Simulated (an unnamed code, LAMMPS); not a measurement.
# Molecular dynamics of a frame of liquid (K,Li)Br from 1100 K, run at 300 K (100 atoms), part 2 of 2

Aim: follow a frame of liquid (K,Li)Br from 1100 K, run at 300 K (100 atoms) for a short time with forces from DFT, then look at structure and electrons in the last frame.

unnamed code; Kohn-Sham DFT, PBE, PAW (set soft_2), plane waves.

The cell: 38 K, 12 Li and 50 Br. The starting topology of bonds comes from the classical model. The cell was made at 1100 K but the dynamics is set to 300 K: the trajectory isn't one at 1100 K. The ion parameters were fitted for water, not for melts. The Brillouin zone is sampled at Γ only, in a cell whose shortest periodic width is 16 Å.

So far. Step 3 (Dynamics started at 300 K): Mean square displacement from the first frame to the last: K 0.036 Å², Li 0.16 Å², Br 0.014 Å².

## Step 3: Dynamics started at 300 K (continued)

Table of mean square displacement by time lag:

| time lag (fs) | Br (Å²) | K (Å²) | Li (Å²) |
| --- | --- | --- | --- |
| 1.00 | 9.6e-6 | 2.3e-5 | 1.3e-4 |
| 2.00 | 3.8e-5 | 9.4e-5 | 5.1e-4 |
| 3.00 | 8.5e-5 | 2.1e-4 | 0.00114 |
| 4.00 | 1.5e-4 | 3.7e-4 | 0.00202 |
| 5.00 | 2.4e-4 | 5.8e-4 | 0.00315 |
| 6.00 | 3.4e-4 | 8.3e-4 | 0.00453 |
| 7.00 | 4.6e-4 | 0.00113 | 0.00616 |
| 8.00 | 6.0e-4 | 0.00147 | 0.00802 |
| 9.00 | 7.5e-4 | 0.00186 | 0.0101 |
| 10.00 | 9.3e-4 | 0.00229 | 0.0125 |
| 11.00 | 0.00111 | 0.00276 | 0.0150 |
| 12.00 | 0.00132 | 0.00327 | 0.0178 |
| 13.00 | 0.00154 | 0.00383 | 0.0208 |
| 14.00 | 0.00178 | 0.00443 | 0.0239 |
| 15.00 | 0.00204 | 0.00506 | 0.0273 |
| 16.00 | 0.00231 | 0.00574 | 0.0309 |
| 17.00 | 0.00260 | 0.00646 | 0.0346 |
| 18.00 | 0.00290 | 0.00722 | 0.0385 |
| 19.00 | 0.00322 | 0.00802 | 0.0426 |
| 20.00 | 0.00355 | 0.00886 | 0.0468 |
| 21.00 | 0.00390 | 0.00974 | 0.0511 |

Over the second half of 42 fs the temperature averages 352 K with swings of 10 K r.m.s. From first frame to last Li has the largest mean square displacement, 0.16 Å² at the end; the farthest move is 0.59 Å. The mean temperature of 352 K lies well off the 300 K of the input, so the thermostat hasn't yet brought the run to equilibrium. The run spans 0.04 ps, too short for its means to be equilibrium values.

## Step 4: Structure statistics late in the run

The g(r) is a mean over the second half; what follows it is taken at the last frame.

Density 2.14 g/cm³, 43.26 Å³ an atom.

Mean of 23 frames. g(r), total and by pair (bins of 0.2 Å):

| r (Å) | total | Br-Br | Br-K | Br-Li | K-K | K-Li | Li-Li |
| --- | --- | --- | --- | --- | --- | --- | --- |
| 2.30 | 0.19 | 0.00 | 0.00 | 1.56 | 0.00 | 0.00 | 0.00 |
| 2.50 | 1.04 | 0.00 | 0.00 | 8.61 | 0.00 | 0.00 | 0.00 |
| 2.70 | 0.59 | 0.00 | 0.00 | 4.96 | 0.00 | 0.00 | 0.00 |
| 2.90 | 0.47 | 0.00 | 0.75 | 1.56 | 0.00 | 0.00 | 0.00 |
| 3.10 | 1.30 | 0.00 | 3.06 | 1.08 | 0.00 | 0.00 | 0.00 |
| 3.30 | 2.08 | 0.08 | 5.11 | 0.78 | 0.19 | 0.00 | 0.00 |
| 3.50 | 1.19 | 0.04 | 2.81 | 0.42 | 0.02 | 0.52 | 0.41 |
| 3.70 | 0.68 | 0.30 | 1.27 | 0.11 | 0.17 | 0.55 | 2.08 |
| 3.90 | 0.90 | 1.37 | 0.78 | 0.25 | 0.85 | 1.05 | 0.75 |
| 4.10 | 1.18 | 1.86 | 0.95 | 0.27 | 0.75 | 2.22 | 0.19 |
| 4.30 | 1.03 | 1.59 | 0.52 | 0.33 | 1.20 | 2.27 | 0.99 |
| 4.50 | 1.20 | 1.93 | 0.64 | 0.19 | 1.90 | 1.53 | 2.63 |
| 4.70 | 1.13 | 1.72 | 0.56 | 0.04 | 2.06 | 1.80 | 1.47 |
| 4.90 | 0.90 | 1.34 | 0.46 | 0.18 | 1.48 | 1.50 | 1.63 |
| 5.10 | 0.98 | 1.44 | 0.38 | 0.51 | 1.66 | 1.86 | 0.35 |
| 5.30 | 0.83 | 0.89 | 0.39 | 1.16 | 1.40 | 1.27 | 0.52 |
| 5.50 | 0.94 | 1.33 | 0.48 | 0.90 | 1.57 | 0.94 | 0.07 |
| 5.70 | 0.87 | 1.01 | 0.68 | 1.01 | 0.92 | 1.08 | 0.68 |
| 5.90 | 0.84 | 0.71 | 0.74 | 1.27 | 0.79 | 1.25 | 0.00 |
| 6.10 | 1.05 | 0.85 | 1.05 | 1.44 | 1.18 | 1.05 | 0.00 |
| 6.30 | 1.06 | 0.62 | 1.38 | 1.32 | 1.00 | 0.81 | 0.00 |
| 6.50 | 1.10 | 1.02 | 1.52 | 1.09 | 0.77 | 0.27 | 0.27 |
| 6.70 | 1.08 | 1.04 | 1.22 | 1.69 | 0.66 | 0.43 | 1.04 |
| 6.90 | 1.12 | 0.89 | 1.52 | 1.30 | 0.64 | 0.65 | 1.02 |
| 7.10 | 0.99 | 0.64 | 1.32 | 1.16 | 0.74 | 0.71 | 1.37 |
| 7.30 | 0.98 | 0.79 | 1.13 | 1.33 | 0.73 | 0.75 | 1.41 |
| 7.50 | 0.88 | 0.65 | 1.08 | 0.76 | 0.75 | 0.84 | 2.19 |
| 7.70 | 1.01 | 0.89 | 1.20 | 1.04 | 0.78 | 0.96 | 0.58 |

Bonds by pair of elements; cutoffs follow the first minimum of g(r), held within bounds set by covalent radii, and pairs that aren't listed don't count as bonded:

| pair A-B | cutoff (Å) | bonds | mean length (Å) | spread (Å) | shortest (Å) | B about A | A about B |
| --- | --- | --- | --- | --- | --- | --- | --- |
| Br-K | 3.98 | 171 | 3.38 | 0.239 | 2.91 | 3.42 | 4.5 |
| Br-Li | 3.3 | 44 | 2.66 | 0.218 | 2.33 | 0.88 | 3.67 |

The cutoffs for Br-K and Br-Li fall short of the minimum of g(r), so counts run low and odd coordinations can be artefacts.

How many atoms have how many bonded neighbours:

| element | mean | 3 | 4 | 5 | 6 |
| --- | --- | --- | --- | --- | --- |
| Br | 4.3 | 6 | 25 | 17 | 2 |
| K | 4.5 | 5 | 16 | 10 | 7 |
| Li | 3.67 | 4 | 8 | 0 | 0 |

Bond angles (no mean is given where the spread exceeds 20°):

| angle | count | mean (°) | spread (°) |
| --- | --- | --- | --- |
| Br-K-Br | 316 | - | - |
| K-Br-K | 238 | - | - |
| K-Br-Li | 121 | - | - |
| Br-Li-Br | 60 | 110 | 16.5 |
| Li-Br-Li | 9 | - | - |

Bond length by coordination (bonds to H left out):

| element | coordination | atoms | mean bond length (Å) |
| --- | --- | --- | --- |
| Br | 3 | 6 | 3.09 |
| Br | 4 | 25 | 3.16 |
| Br | 5 | 17 | 3.33 |
| Br | 6 | 2 | 3.35 |
| K | 3 | 5 | 3.22 |
| K | 4 | 16 | 3.36 |
| K | 5 | 10 | 3.40 |
| K | 6 | 7 | 3.43 |
| Li | 3 | 4 | 2.64 |
| Li | 4 | 8 | 2.66 |

For some of the pairs, g(r) has its first main peak near 3.3 Å (Br-K), 2.5 Å (Br-Li) and 4.2 Å (K-Li).

## Step 5: Single point at the last frame

The last frame is solved again with fuller output, to read the electronic structure of a thermally displaced geometry.

input.yaml

```yaml
crystal:
  lattice:
    - [16.2936, 0.0, 0.0]
    - [0.0, 16.2936, 0.0]
    - [0.0, 0.0, 16.2936]
  atoms:
    - { symbol: K, position: [0.33725, 0.80488, 0.20468] }
    - { symbol: K, position: [0.5884, 0.20388, 0.06549] }
    - { symbol: K, position: [0.63047, 0.03906, 0.85595] }
    - { symbol: K, position: [0.30326, 0.95193, 0.44405] }
    - { symbol: K, position: [0.63877, 0.87144, 0.07355] }
    - { symbol: K, position: [0.80819, 0.30448, 0.57824] }
    - { symbol: K, position: [0.06737, 0.28957, 0.32803] }
    - { symbol: K, position: [0.9778, 0.0719, 0.5043] }
    - { symbol: K, position: [0.15199, 0.75607, 0.53185] }
    - { symbol: K, position: [0.80374, 0.40731, 0.08009] }
    - { symbol: K, position: [0.21308, 0.43815, 0.65649] }
    - { symbol: K, position: [0.33898, 0.83831, 0.73931] }
    - { symbol: K, position: [0.78383, 0.58529, 0.81848] }
    - { symbol: K, position: [0.97559, 0.8057, 0.33249] }
    - { symbol: K, position: [0.53407, 0.51681, 0.6393] }
    - { symbol: K, position: [0.91379, 0.1806, 0.85898] }
    - { symbol: K, position: [0.93711, 0.90388, 0.74866] }
    - { symbol: K, position: [0.87899, 0.96005, 0.01941] }
    - { symbol: K, position: [0.77488, 0.79017, 0.55627] }
    - { symbol: K, position: [0.05067, 0.46188, 0.78554] }
    - { symbol: K, position: [0.34296, 0.37617, 0.18752] }
    - { symbol: K, position: [0.12967, 0.01408, 0.23109] }
    - { symbol: K, position: [0.40883, 0.12395, 0.27979] }
    - { symbol: K, position: [0.32565, 0.11166, 0.98807] }
    - { symbol: K, position: [0.2714, 0.34273, 0.90709] }
    - { symbol: K, position: [0.98076, 0.53969, 0.25916] }
    - { symbol: K, position: [0.7338, 0.98561, 0.26615] }
    - { symbol: K, position: [0.5769, 0.21629, 0.42608] }
    - { symbol: K, position: [0.56373, 0.33203, 0.80537] }
    - { symbol: K, position: [0.38923, 0.54561, 0.84743] }
    - { symbol: K, position: [0.79399, 0.2067, 0.3179] }
    - { symbol: K, position: [0.56702, 0.53906, 0.04174] }
    - { symbol: K, position: [0.76368, 0.69513, 0.23942] }
    - { symbol: K, position: [0.57135, 0.93873, 0.47445] }
    - { symbol: K, position: [0.39569, 0.11504, 0.69466] }
    - { symbol: K, position: [0.29721, 0.51937, 0.35913] }
    - { symbol: K, position: [0.58823, 0.75954, 0.78509] }
    - { symbol: K, position: [0.10073, 0.58985, 0.06063] }
    - { symbol: Li, position: [0.04681, 0.30349, 0.07954] }
    - { symbol: Li, position: [0.26814, 0.18223, 0.48524] }
    - { symbol: Li, position: [0.80631, 0.49063, 0.45539] }
    - { symbol: Li, position: [0.1532, 0.13551, 0.71705] }
    - { symbol: Li, position: [0.01112, 0.5243, 0.52819] }
    - { symbol: Li, position: [0.1518, 0.91595, 0.90502] }
    - { symbol: Li, position: [0.73436, 0.07528, 0.63687] }
    - { symbol: Li, position: [0.57358, 0.49714, 0.37462] }
    - { symbol: Li, position: [0.88854, 0.70024, 0.00326] }
    - { symbol: Li, position: [0.45655, 0.70929, 0.55898] }
    - { symbol: Li, position: [0.41067, 0.86859, 0.98881] }
    - { symbol: Li, position: [0.10533, 0.66866, 0.78923] }
    - { symbol: Br, position: [0.10616, 0.606, 0.6605] }
    - { symbol: Br, position: [0.72664, 0.1077, 0.48799] }
    - { symbol: Br, position: [0.2016, 0.33407, 0.47425] }
    - { symbol: Br, position: [0.45166, 0.92174, 0.30538] }
    - { symbol: Br, position: [0.49108, 0.88893, 0.8625] }
    - { symbol: Br, position: [0.65728, 0.5289, 0.24571] }
    - { symbol: Br, position: [0.25827, 0.8653, 0.03029] }
    - { symbol: Br, position: [0.45192, 0.59262, 0.44904] }
    - { symbol: Br, position: [0.58507, 0.56524, 0.81953] }
    - { symbol: Br, position: [0.92613, 0.30565, 0.19236] }
    - { symbol: Br, position: [0.41516, 0.85642, 0.56967] }
    - { symbol: Br, position: [0.02156, 0.01711, 0.90806] }
    - { symbol: Br, position: [0.66522, 0.19688, 0.70247] }
    - { symbol: Br, position: [0.9246, 0.04789, 0.31496] }
    - { symbol: Br, position: [0.17198, 0.07176, 0.57601] }
    - { symbol: Br, position: [0.41804, 0.11452, 0.48528] }
    - { symbol: Br, position: [0.91692, 0.47157, 0.62239] }
    - { symbol: Br, position: [0.62262, 0.13948, 0.25881] }
    - { symbol: Br, position: [0.4565, 0.31644, 0.33799] }
    - { symbol: Br, position: [0.15709, 0.2811, 0.76785] }
    - { symbol: Br, position: [0.19367, 0.52597, 0.8942] }
    - { symbol: Br, position: [0.96016, 0.66062, 0.85828] }
    - { symbol: Br, position: [0.44092, 0.71599, 0.04664] }
    - { symbol: Br, position: [0.44647, 0.99493, 0.08845] }
    - { symbol: Br, position: [0.87071, 0.36903, 0.40024] }
    - { symbol: Br, position: [0.15683, 0.45279, 0.18051] }
    - { symbol: Br, position: [0.18925, 0.83689, 0.33469] }
    - { symbol: Br, position: [0.43481, 0.40142, 0.00545] }
    [... 16 atom lines left out ...]
    - { symbol: Br, position: [0.39041, 0.38442, 0.72947] }
    - { symbol: Br, position: [0.47708, 0.17109, 0.87842] }
    - { symbol: Br, position: [0.66661, 0.43355, 0.50495] }
    - { symbol: Br, position: [0.8123, 0.58321, 0.03946] }
    - { symbol: Br, position: [0.8244, 0.84601, 0.15621] }
    - { symbol: Br, position: [0.73119, 0.92876, 0.68785] }
kpoints:
  mp_grid: { grid: [1, 1, 1] }
hamiltonian:
  xc: pbe
scf:
  occupations: { method: fermi_dirac, width: 0.025 }
output:
  forces: true
  stress: true
  populations: true
  dos:
    method: { smearing: { sigma: 0.08 } }
    de: 0.1
    projected: { site_lists: { Br: [Br], K: [K], Li: [Li] } }
  eigenvalues: true
  write_density: true
  write_potential: true
  volumetric_format: npy
  elf: true
```

Command:

```console
dft run input.yaml --threads 4 --pin off --max-ram 8192MiB --backend cpu --events-out ev --progress --plain --runs-dir out
```

Numbers of over 12 decimals in the logs are rounded to 6 here.

Log:

```text
[...]
Crystal: 100 atoms, lattice volume = 4325.648 Å³
Basis set: ecut = 420 eV, 84727 PW (Γ), exchange–correlation on 240×240×240 points (8 copies of the dense FFT grid, shifted against one another)
Bands: 464, of which v1, the nominal top of the filled ones, is band 364 counted from 1 (363 counted from 0)
Symmetry: 1 space group operations
[...]
k-points: 1
[...]
SCF iter   1: F=—  HF=-200207.800518 eV  |F-HF|=—  |Δ(HF+E_count)|=         —  Δρ=6.67e-4  dr2=9.15e-2  ethr=1.77e-3  ⟨swp⟩=7.0  Hψ=2181  notcnv=0  defer=88
[...]
SCF iter   7: F=-200207.783190 eV  HF=-200207.783190 eV  |F-HF|=3.29e-9  |Δ(HF+E_count)|=   4.10e-7  Δρ=8.26e-7  dr2=4.82e-8  ethr=1.37e-11  ⟨swp⟩=24.0  Hψ=4636  notcnv=0
SCF 1 converged in 7 iterations: F = -200207.783190 eV  dr2 = 4.82e-8
[...]
WARN: The input density's exchange-correlation potential varies sharply where the density is thin. Do not read a vacuum level from v_tot or v_xc, or from such a field of the output density. On a cell that repeats whose density bears no net charge and no dipole along the vacuum's axis use v_es (v_loc + v_h of the components); [...]
SCF converged after 7 iterations
Free energy (F): -200207.783190 eV
[...]
Internal energy: -200207.783190 eV  (E = F + TS)
E sigma→0 (E₀):  -200207.783190 eV
Fermi energy:    1.806007 eV
[...]
--- Forces (eV/Å), atoms counted from 1 ---
  atom   1  K      0.17616382     0.08745154    -0.25382720
  atom   2  K     -0.08047220    -0.25304937    -0.01044157
  atom   3  K      0.00981961     0.03929579    -0.01814467
  atom   4  K      0.06913208     0.22512197    -0.12466999
  atom   5  K     -0.15869057     0.03264937    -0.20442425
  atom   6  K     -0.04202606    -0.18131653     0.19370620
  atom   7  K      0.18697120     0.06768010     0.11110101
  atom   8  K     -0.03581293    -0.26800550     0.14068006
  atom   9  K     -0.26677636    -0.12598271    -0.02602420
  atom  10  K      0.28751488    -0.21907686     0.32124828
  atom  11  K      0.36548145    -0.23189973    -0.33642927
  atom  12  K     -0.08120994     0.03553113     0.37183336
  atom  13  K      0.03662524     0.07407276     0.14740262
  atom  14  K     -0.15963751     0.04100537     0.09038770
[...]
atom  99  Br    -0.28179945     0.36370098     0.13533433
  atom 100  Br    -0.10180685     0.31092070     0.16946577
  max |Σ_I F_I| component: 9.65e-5 eV/Å
--- Stress (GPa, compression-positive) ---
       -0.400195       0.118450      -0.038377
        0.118450      -0.249592      -0.025146
       -0.038377      -0.025145      -0.268792
  P = ⅓ Tr σ = -0.3062 GPa (-3.062 kbar)
--- Band table (eV) ---
[...]
--- Löwdin populations: 100 sites ---
  site symbol       q [e]
     0      K      8.2360
     1      K      8.2518
     2      K      8.2523
[...]
99     Br      7.6575
  spilling = 0.003937 (of n_electrons = 728.000000)
```

Run time: 1.8 min. Hardware: 4 threads of Arm Neoverse V1, shared host; peak memory 5.3 GiB.

The program notes that the exchange-correlation potential is rough where the density is thin.

Read from the output:

```yaml
free_energy: -200207.7832 eV
free_energy_per_atom: -2002.0778 eV/atom
scf_cycles: 7
pressure: -0.3062 GPa
r_m_s_force_component: 0.2131 eV/Å
longest_force: 0.9311 eV/Å
fermi_energy: 1.806 eV
spacing_of_highest_filled_and_lowest_empty_level: 2.9 eV
spilling_of_the_projection: 0.003937
```

Length of the force by element:

| element | coordination | atoms | mean length of the force (eV/Å) | spread | least | most |
| --- | --- | --- | --- | --- | --- | --- |
| Br | all | 50 | 0.344 | 0.166 | 0.0505 | 0.931 |
| K | all | 38 | 0.325 | 0.143 | 0.0444 | 0.654 |
| Li | all | 12 | 0.334 | 0.132 | 0.118 | 0.563 |

Löwdin charges by element (they lack the spilled electrons, 0.029 e an atom on average):

| element | coordination | atoms | mean charge (e) | spread | least | most |
| --- | --- | --- | --- | --- | --- | --- |
| Br | all | 50 | -0.671 | 0.0163 | -0.705 | -0.641 |
| K | all | 38 | 0.752 | 0.0168 | 0.721 | 0.794 |
| Li | all | 12 | 0.651 | 0.0149 | 0.628 | 0.678 |

States in the cell by windows of 1 eV, zero at the Fermi level; the larger projections on atomic orbitals stand beside the total:

| from (eV) | to (eV) | total | Br p | K s |
| --- | --- | --- | --- | --- |
| -10 | -5 | 0.0 | 0.0 | 0.0 |
| -5 | -4 | 0.9 | 0.8 | 0.0 |
| -4 | -3 | 98.6 | 91.6 | 3.5 |
| -3 | -2 | 186.7 | 181.6 | 2.3 |
| -2 | -1 | 13.9 | 13.6 | 0.1 |
| -1 | 1 | 0.0 | 0.0 | 0.0 |
| 1 | 2 | 2.3 | 0.0 | 1.7 |
| 2 | 3 | 21.2 | 1.6 | 14.2 |
| 3 | 4 | 54.2 | 2.3 | 20.4 |

The curve was stored every 0.10 eV, coarse against its broadening of 0.08 eV, so these counts are rough.

Between -26 and -10 eV lie 328 more states.

The stored curve holds about 628 of the 728 electrons; the rest, give or take the few that broadening carries across the Fermi level, lie in deeper levels below its range.

The levels nearest the highest filled one (over half full), pooled over k-points and spins:

| level less the highest filled one (eV) | occupation |
| --- | --- |
| -0.494 | 2 |
| -0.468 | 2 |
| -0.448 | 2 |
| -0.403 | 2 |
| -0.22 | 2 |
| 0 | 2 |
| 2.90 | 0 |
| 3.53 | 0 |
| 3.74 | 0 |
| 3.79 | 0 |
| 3.85 | 0 |
| 3.96 | 0 |

ELF in the ac plane at fractional y = 0.529, with atoms of K and Li and Br within 0.2 Å of it. It is the smooth field of the valence electrons, not physical close to the nuclei.

Ten even steps from '0' (0.00 × 1e-1) to '9' (9.20 × 1e-1), each cell a mean:
```
00000247887631000000000245420001367777531000
00014798679862001210000011111000011222100000
00015895017961168986102678876410001100000110
00001589889840499898305898898720267751001100
13430036776410278885116898899720378862000000
13420000010000001110003688987610134420000000
00012331000000000000001112233200000000233210
01367862000000000000158886300000000035788762
11378862000000000000389889710000000257899985
10145531000000000000158987300000000146899985
55000000000000000111101210012333100012456632
97124432100000013567753100135665310000001105
02588887520000015789987410135554200101221100
26899998720244302688988510012221000002553200
15789998403899961157775114200000000124432100
00257764105988983013331012125543100011110011
85100100002688862000000024789988630000002688
99400123210011100000000258983269863000016987
97203677764200000000000357984379862000015899
20025788876420000000000125789987410000000234
00001356664310000000000000123431001233210000
00123211111000000000002677630000246787652000
01467630000000000000006988984002688999874100
00133210122100000111005898983003689999863100
```
Columns run along a (16.3 Å), rows up along c (16.3 Å). Atoms in or near the plane, at fractional coordinates: K at (0.53, 0.64), K at (0.98, 0.26), K at (0.57, 0.04), K at (0.30, 0.36), Li at (0.01, 0.53), Br at (0.66, 0.25), Br at (0.19, 0.89).

Valence density in the ac plane at fractional y = 0.529, with atoms of K and Li and Br within 0.2 Å of it. It is the smooth field of the valence electrons, not physical close to the nuclei.

Ten steps, logarithmic in the rise over the least value, from '0' (0.0 e/Å³) to '9' (4.4 e/Å³), each cell a mean:
```
00001123443210000000001244310000122332110000
00001356666421011211000011110000000110000000
00012466566532257764211234432100011100000000
01112356665422479996312466664211234431000000
23332123332111257774213566665311245531000001
23332111000000012221012345543210122210000000
11222221000000000000012222211000000000011100
11233332111000000000146775310000000001233321
11233332111000000001368998410000000012455543
21122211000000000000147876310000000012355543
87211000000000000000112221111111000001233335
98422111000000000122221100112221100001111116
12344443100000001244543210111211111322211101
12456654211233322345543211001110001332221100
12345554223688853223332135310000000112211100
11123322114799963111110124322211000000111111
64211100002466631000000012355553210000002467
97310111100011100000000013566666420000014799
75211233221000000000000013566666420000003688
21112344321000000000000001345543210000000123
00012233221000000000000011111111001111000000
00133321100000000000002466531000123443210000
00245431000000000000014799862001235665321000
00123221110000000000014789852001235555321000
```
Columns run along a (16.3 Å), rows up along c (16.3 Å). Atoms in or near the plane, at fractional coordinates: K at (0.53, 0.64), K at (0.98, 0.26), K at (0.57, 0.04), K at (0.30, 0.36), Li at (0.01, 0.53), Br at (0.66, 0.25), Br at (0.19, 0.89).

Mean Löwdin charges: Br -0.67, K +0.75, Li +0.65 e (they miss 0.39 % of the electrons, so they add up to more than the cell's charge). The largest share in the top eV of filled states is Br p (99 % of the projected weight), and in the lowest eV of empty states K s (77 % of the projected weight).

Local excerpt of 8 atoms (numbers count through the whole input) about Br69, which bears the longest force; x, y, z are measured from there.

| atom | x | y | z | distance (Å) | bonds | Löwdin charge (e) | Fx | Fy | Fz (eV/Å) |
| --- | --- | --- | --- | --- | --- | --- | --- | --- | --- |
| Br69 | 0.00 | 0.00 | 0.00 | 0.00 | 3 | -0.70 | -0.48 | 0.64 | -0.48 |
| K28 | 1.96 | -1.63 | 1.44 | 2.93 | 4 | 0.74 | 0.21 | 0.06 | 0.54 |
| K21 | -1.85 | 0.97 | -2.45 | 3.22 | 4 | 0.76 | -0.10 | -0.27 | -0.40 |
| K23 | -0.78 | -3.14 | -0.95 | 3.37 | 6 | 0.73 | 0.13 | -0.26 | -0.07 |
| Li46 | 1.91 | 2.94 | 0.60 | 3.56 | 3 | 0.68 | 0.14 | 0.08 | 0.16 |
| Br66 | -0.63 | -3.29 | 2.40 | 4.12 | 6 | -0.65 | -0.16 | 0.03 | 0.34 |
| Br68 | 2.71 | -2.88 | -1.29 | 4.16 | 5 | -0.68 | -0.21 | 0.19 | -0.20 |
| K36 | -2.60 | 3.31 | 0.34 | 4.22 | 4 | 0.78 | -0.34 | -0.16 | 0.35 |

The column of bonds counts only the pairs Br-K within 3.98 Å, Br-Li within 3.30 Å; other neighbours, such as metal atoms beside each other in a compound, aren't counted, and periodic images can show an atom twice.

## Step 6: Outcome

```yaml
mean_temperature_second_half: 352.1 K
temperature_swing_second_half: 9.891 K
mean_pressure_second_half: -0.1893 GPa
free_energy_per_atom: -2002.0778 eV/atom
pressure: -0.3062 GPa
r_m_s_force_component: 0.2131 eV/Å
spacing_of_highest_filled_and_lowest_empty_level: 2.9 eV
wall_time_of_the_2_dft_runs: 28 min
```

Over the second half of 42 fs the temperature averages 352 K with swings of 10 K r.m.s. The mean temperature of 352 K lies well off the 300 K of the input, so the thermostat hasn't yet brought the run to equilibrium. The run spans 0.04 ps, too short for its means to be equilibrium values. Between filled and empty levels lie 2.90 eV (at Γ alone); a semilocal functional tends to put such gaps too low. In a disordered cell it changes from sample to sample and from frame to frame.

Caveats: The pressure of a single frame lacks the kinetic term, about 0.11 GPa here.

[Logs are printed without paths, hosts, clocks, repeated set-up lines and the standing remarks that a program may print on its own settings, such as how far it seeks lower states.]

[Hosts, paths, dates, database ids (printed as entryN), source tags and the programs' standing remarks are cut or masked in the printed files.]
